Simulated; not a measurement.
# CaI2 between doped PbI2 leads: predicting the conductance at another density

Set-up. Plane waves with PAW datasets, PBE. The stack is PbI2 18 / CaI2 3 planes of PbI2 (1T layers) and CaI2 (1T layers). Added electrons are compensated by a uniform background, densities are means over the cell, and G is the conductance at 300 K on a typed mesh. The net has a side of 4.49 Å , chosen from lattice constants near PBE's, with joins as laid. The error is the largest of the program's estimates from energy step, mesh, the leads' potential steps and neutrality.

Runs in hand:

| electrons (cm⁻³) | G (S/m²) | error (%) | lead step (meV) | G over the bare lead's |
| --- | --- | --- | --- | --- |
| 1e20 | 9.87e11 | 82 | 9 | 0.14 |
| 1e21 | 9.69e12 | 31 | 3 | 0.15 |

Q: A third run has 2e20 electrons a cm³. Take G ∝ nᵏ through the two rows and predict its conductance.

A: The power is ln(9.69e12 / 9.87e11) / ln(1e21 / 1e20) = 2.28 / 2.30 = 0.99 (unrounded values). Then G = 9.87e11 × (2e20 / 1e20)^0.99 = 1.96e12 S/m².

Check: The run gave 1.38e12 S/m², with an error estimate of 70 %. The prediction is 1.42 times that, too high by 42 %. A miss of this size lies within the runs' error estimates taken together.

**Limits.** The background also charges the layer, so its barrier shifts with the density. Light carriers are counted roughly on such meshes. No spin-orbit coupling or scattering. The rows shown are chosen by tests on error estimates (under 100 to 120 %), lead steps (under 150 meV, though the program warns over 25), intact interfaces and, for fits, a steady trend in the rows shown; the data set holds 51 series of this kind, and not all pass.

Measured cost of this study's runs, whether or not they are used above (cutoff 420 eV), all on 8 threads of Arm Neoverse V1, shared host:

| run | level | formula | atoms | charge | k-mesh | wall time |
| --- | --- | --- | --- | --- | --- | --- |
| cell relaxation | PBE+D3(BJ) | CaI2 | 3 | 0 | 6×6×4 | 4.1 s |
| SCF and bands | PBE | CaI2 | 3 | 0 | 6×6×4 | 3.6 s |
| cell relaxation | PBE+D3(BJ) | PbI2 | 3 | 0 | 6×6×4 | 3.3 s |
| SCF and bands | PBE | PbI2 | 3 | 0 | 6×6×4 | 3.6 s |
| SCF and transmission | PBE | CaPb6I14 | 21 | -0.17186 | 12×12×3 | 22 min |
| SCF and transmission | PBE | CaPb6I14 | 21 | -0.08593 | 12×12×3 | 12 min |
| SCF and transmission | PBE | CaPb6I14 | 21 | -0.85931 | 12×12×3 | 15 min |
